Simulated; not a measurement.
# Band gap of Si2MoN4 (MoSi2N4-type monolayer) from density functionals to GW

Which level of theory is worth its cost for the gap of Si2MoN4 (MoSi2N4-type monolayer)?

Program: an electronic-structure code. Level of theory: density functionals, hybrids and G0W0, plane waves, PAW. Results are calculated unless marked as measured.

This is a report of a sequence of runs, with most program output left out.

In doubt: masses and optical values from hybrid runs of this build are listed as unsure (step 8), which bears on the screening that GW takes from such a start.

**1. The starting structure**

The cell holds 7 atoms: 1 Mo, 4 N and 2 Si. Cell: a = 2.890 Å, b = 2.890 Å, c = 37.100 Å, α = 90.0°, β = 90.0°, γ = 120.0°. Vacuum lies along c.

The structure was relaxed with PBEsol. The runs that relaxed it are not among those shown. The default PAW set here is soft_2. Its files were made with PBE. The Coulomb interaction is cut off across the vacuum.

**2. PBEsol on the 9×9×1 mesh**

The cheap functional maps the bands first; the places of the edges decide which points the dearer methods must see.

This step: DFT, PBEsol, plane waves, PAW.

Input file input.yaml:

```yaml
crystal:
  lattice:
    - [2.8898995582, 0.0, 0.0]
    - [-1.4449497791, 2.5027264318, 0.0]
    - [0.0, 0.0, 37.1]
  atoms:
    - { symbol: Mo, position: [0.0, 0.0, 0.5] }
    - { symbol: "N", position: [0.3333333333, 0.6666666667, 0.5332982287] }
    - { symbol: "N", position: [0.3333333333, 0.6666666667, 0.4667017713] }
    - { symbol: Si, position: [0.3333333333, 0.6666666667, 0.5802011075] }
    - { symbol: Si, position: [0.3333333333, 0.6666666667, 0.4197988925] }
    - { symbol: "N", position: [0.6666666667, 0.3333333333, 0.5939103712] }
    - { symbol: "N", position: [0.6666666667, 0.3333333333, 0.4060896288] }
  periodic: [true, true, false]
kpoints:
  mp_grid: { grid: [9, 9, 1] }
  band_path:
    path:
      - [0, 0, 0]
      - [0.5, 0, 0]
      - [0.3333333333333, 0.3333333333333, 0]
      - [0, 0, 0]
    npoints: 10
hamiltonian:
  xc: pbesol
scf:
  occupations: { method: fermi_dirac, width: 0.02 }
  n_extra_bands: 6
output:
  eigenvalues: true
  write_density: true
  write_potential: true
  elf: true
  volumetric_format: npy
```

Command:

```sh
dft run input.yaml --threads 3 --pin off --max-ram 92160MiB --backend cuda --events-out ev --progress --plain --runs-dir out --devices 1 --max-vram 13GiB
```

Elapsed: 11 s, on 1 × NVIDIA H100 80GB HBM3 (shared by 6 runs) with 3 threads of AMD EPYC 7R13 (Zen 3), shared host; peak memory 0.96 GiB; 6 s of CPU time.

This step gave:

```
filled bands                    : 21
gap                             : 1.728 eV
valence top at                  : Γ
conduction bottom at            : K
least direct gap                : 2.100 eV
cell height                     : 37.1 Å
thickness between outer atoms   : 6.968 Å
ionisation potential (top face) : 5.384 eV
electron affinity (top face)    : 3.656 eV
```

The gap is indirect, with the least direct gap 0.37 eV higher.

**3. PBEsol+SOC on the 9×9×1 mesh**

Spin-orbit coupling can split or shift the edges; a non-collinear run measures by how much.

This step: DFT, PBEsol with spin-orbit coupling, plane waves, PAW.

input.yaml: that of step 2 with these lines changed.

```diff
@@ -26,4 +26,7 @@
 scf:
-  occupations: { method: fermi_dirac, width: 0.02 }
-  n_extra_bands: 6
+  occupations: { method: fixed }
+  n_extra_bands: 12
+magnetization:
+  noncollinear: true
+  spin_orbit: true
 output:
```

Elapsed: 9.7 s, on 1 × NVIDIA H100 80GB HBM3 (shared by 6 runs) with 3 threads; peak memory 1.4 GiB.

Numbers from this step:

```
filled bands                    : 42
gap                             : 1.726 eV
valence top at                  : Γ
conduction bottom at            : K
least direct gap                : 2.032 eV
cell height                     : 37.1 Å
thickness between outer atoms   : 6.968 Å
ionisation potential (top face) : 5.384 eV
electron affinity (top face)    : 3.659 eV
```

The gap is that of PBEsol.

**4. r2SCAN on the 9×9×1 mesh**

The meta-GGA depends on the orbitals through the kinetic-energy density, which usually opens the gap somewhat.

This step: DFT, r2SCAN, plane waves, PAW.

input.yaml: that of step 3 with these lines changed.

```diff
@@ -17,21 +17,10 @@
   band_path:
-    path:
-      - [0, 0, 0]
-      - [0.5, 0, 0]
-      - [0.3333333333333, 0.3333333333333, 0]
-      - [0, 0, 0]
-    npoints: 10
+    path: [[0.0, 0.0, 0.0], [0.5, 0.0, 0.0], [0.3333333333, 0.3333333333, 0.0]]
+    npoints: 1
 hamiltonian:
-  xc: pbesol
+  xc: r2scan
 scf:
   occupations: { method: fixed }
-  n_extra_bands: 12
-magnetization:
-  noncollinear: true
-  spin_orbit: true
+  n_extra_bands: 6
 output:
   eigenvalues: true
-  write_density: true
-  write_potential: true
-  elf: true
-  volumetric_format: npy
```

Wall time 7.3 s (1 × NVIDIA H100 80GB HBM3 (shared by 6 runs) with 3 threads); peak memory 1.4 GiB; 7.2 s of CPU time.

Numbers from this step:

| Quantity | Value |
| --- | --- |
| gap | 1.818 eV |
| valence top at | Γ |
| conduction bottom at | K |
| least direct gap | 2.228 eV |
| ionisation potential (top face) | 5.468 eV |
| electron affinity (top face) | 3.650 eV |

The gap stands +0.09 eV against PBEsol.

**5. HSE06 on the 9×9×1 mesh**

HSE06 mixes in a quarter of exact exchange at short range. Exchange couples all pairs of k points, which makes a full band path dear, so levels are read on the mesh and at chosen points.

This step: DFT, HSE06, plane waves, PAW.

input.yaml: that of step 4 with these lines changed.

```diff
@@ -20,3 +20,3 @@
 hamiltonian:
-  xc: r2scan
+  xc: hse06
 scf:
@@ -24,2 +24,3 @@
   n_extra_bands: 6
+  convergence: { dr2_threshold: 1.0e-10 }
 output:
```

The job ended after 35 s (1 × NVIDIA H100 80GB HBM3 (shared by 6 runs) with 3 threads; peak memory 1.8 GiB).

This step gave:

```yaml
gap: 2.286 eV
valence_top_at: Γ
conduction_bottom_at: K
least_direct_gap: 2.583 eV
ionisation_potential_top_face: 5.901 eV
electron_affinity_top_face: 3.614 eV
```

The gap stands +0.56 eV against PBEsol.

**6. PBE0 on the 9×9×1 mesh**

PBE0 differs from HSE06 by long-range exchange, so the pair shows what that tail is worth.

This step: DFT, PBE0, plane waves, PAW.

input.yaml: that of step 5 with these lines changed.

```diff
@@ -20,3 +20,3 @@
 hamiltonian:
-  xc: hse06
+  xc: pbe0
 scf:
@@ -24,3 +24,2 @@
   n_extra_bands: 6
-  convergence: { dr2_threshold: 1.0e-10 }
 output:
```

Run time: 35 s. Hardware: 1 × NVIDIA H100 80GB HBM3 (shared by 6 runs) with 3 threads; peak memory 1.8 GiB; 42 s of CPU time.

Numbers from this step:

```yaml
gap: 2.960 eV
valence_top_at: Γ
conduction_bottom_at: K
least_direct_gap: 3.234 eV
ionisation_potential_top_face: 6.268 eV
electron_affinity_top_face: 3.308 eV
```

The gap stands +1.23 eV against PBEsol.

**7. G0W0@PBEsol, 9×9×1 mesh, 702 empty bands, screening to 110 eV**

Now the one-shot GW correction: screening in the RPA, then the self-energy of the levels asked for.

This step: G0W0 on PBEsol, plane waves, PAW.

input.yaml: that of step 6 with these lines changed.

```diff
@@ -16,11 +16,12 @@
   mp_grid: { grid: [9, 9, 1] }
-  band_path:
-    path: [[0.0, 0.0, 0.0], [0.5, 0.0, 0.0], [0.3333333333, 0.3333333333, 0.0]]
-    npoints: 1
 hamiltonian:
-  xc: pbe0
+  xc: pbesol
 scf:
   occupations: { method: fixed }
-  n_extra_bands: 6
-output:
-  eigenvalues: true
+  convergence: { dr2_threshold: 1.0e-10 }
+gw:
+  n_empty_bands: 702
+  ecut_chi: 110.0
+  qp_bands: [v2, c2]
+  qp_kpoints: band_edges
+  screening: { model: contour_deformation }
```

The job ended after 2.6 min (1 × NVIDIA H100 80GB HBM3 (shared by 6 runs) with 3 threads; peak memory 3.1 GiB; 4.5 min of CPU time).

This step gave:

```
bands summed                                 : 723
plane waves in the screening matrix          : 765
G0W0 gap on the mesh                         : 2.654 eV
k of the valence top                         : 0, 0, 0
k of the conduction bottom                   : 0.3333, 0.3333, 0
starting gap on the mesh                     : 1.728 eV
least direct G0W0 gap on the computed points : 2.984 eV
```

The gap on the mesh goes from 1.73 eV to 2.65 eV, a correction of +0.93 eV. Between the two edge states, bare exchange in place of the xc potential would open the gap by 5.30 eV, and correlation takes back 4.37 eV.

**8. G0W0@HSE06, 9×9×1 mesh, 326 empty bands, screening to 66 eV**

One-shot GW remembers its start. Another functional's orbitals and levels show by how much. Bands and cutoff are not those of the step before, so part of the change comes from them.

This step: G0W0 on HSE06, plane waves, PAW.

input.yaml: that of step 7 with these lines changed.

```diff
@@ -17,9 +17,8 @@
 hamiltonian:
-  xc: pbesol
+  xc: hse06
 scf:
   occupations: { method: fixed }
-  convergence: { dr2_threshold: 1.0e-10 }
 gw:
-  n_empty_bands: 702
-  ecut_chi: 110.0
+  n_empty_bands: 326
+  ecut_chi: 66.0
   qp_bands: [v2, c2]
```

Elapsed: 1.9 min, on 1 × NVIDIA H100 80GB HBM3 (shared by 6 runs) with 3 threads; peak memory 2.5 GiB; 2.7 min of CPU time.

Numbers from this step:

```yaml
bands_summed: 347
plane_waves_in_the_screening_matrix: 283
g0w0_gap_on_the_mesh: 2.834 eV
k_of_the_valence_top: 0, 0, 0
k_of_the_conduction_bottom: 0.3333, 0.3333, 0
starting_gap_on_the_mesh: 2.286 eV
least_direct_g0w0_gap_on_the_computed_points: 3.136 eV
```

Against the run with 9×9×1 mesh, 702 empty bands, screening to 110 eV on PBEsol, the gap moves by +0.18 eV, while the start moved by +0.56 eV.

**9. The ladder**

Times are wall times on 1 × NVIDIA H100 80GB HBM3 (shared by 6 runs) with 3 threads of AMD EPYC 7R13 (Zen 3), shared host, good to a factor of about two. G0W0 rows are gaps on the mesh, lowered by the amount that the mesh misses the start's edges, a rough step that assumes the same correction there, and left as they are where G0W0 moved an edge. Each GW time includes its own self-consistent start, and the row with a band path holds that path's cost.

```csv
level,mesh,"empty bands, cutoff",gap (eV),least direct gap (eV),time
PBEsol,9×9×1,-,1.73,2.10,11 s
PBEsol+SOC,9×9×1,-,1.73,2.03,9.7 s
r2SCAN,9×9×1,-,1.82,2.23,7.3 s
HSE06,9×9×1,-,2.29,2.58,35 s
PBE0,9×9×1,-,2.96,3.23,35 s
G0W0@PBEsol,9×9×1,"702, 110 eV",2.65,-,2.6 min
G0W0@HSE06,9×9×1,"326, 66 eV",2.83,-,1.9 min
```

**10. Results**

| Property | Result |
| --- | --- |
| PBEsol | 1.73 eV |
| PBEsol+SOC | 1.73 eV |
| r2SCAN | 1.82 eV |
| HSE06 | 2.29 eV |
| PBE0 | 2.96 eV |
| G0W0@PBEsol | 2.65 eV (723 bands) |
| G0W0@HSE06 | 2.83 eV (347 bands) |
| how G0W0 is read | gap on the mesh, lowered by the amount that the mesh misses the start's edges, a rough step that assumes the same correction there |
| known limits | not at the basis limit; coarse mesh for a sheet; no spin-orbit coupling |

What this shows: No functional comes within 0.25 eV of G0W0@PBEsol. Of the functionals, PBE0 lies nearest G0W0@PBEsol (+0.31 eV), at 0.22 times its time. The G0W0 values span 0.18 eV over their starting points, which themselves span 0.56 eV; the highest and lowest are at different counts of bands, so the spread is not like for like. PBE0 lies 0.67 eV above HSE06, from the long-range exchange that HSE06 screens away. Spin-orbit coupling changes the PBEsol gap by −0.003 eV; only rows marked SOC hold it. The G0W0 rows differ in bands and cutoff, so their differences hold a basis part of either sign. Bands and cutoff are finite, so the gap is not at the basis limit. The miss can reach some tenths of an eV and take either sign; the mesh is an error of its own. The mesh in the plane is coarse for a sheet; gap and any exciton binding can still move on denser ones.

[Paths, hosts, dates, memory and timing lines, banners, echoed tables and standing remarks are left out of the program output.]

[Logs are printed without paths, hosts, clocks, repeated set-up lines and the standing remarks that a program may print on its own settings, such as how far it seeks lower states.]

[Runs of the session that timed out or met a known fault of the program may be left out.]

[Cells called generated may have been cut or substituted from an entry of the Crystallography Open Database or the Materials Project.]

[Hosts, paths, dates, database ids (printed as entryN), source tags and the programs' standing remarks are cut or masked in the printed files.]
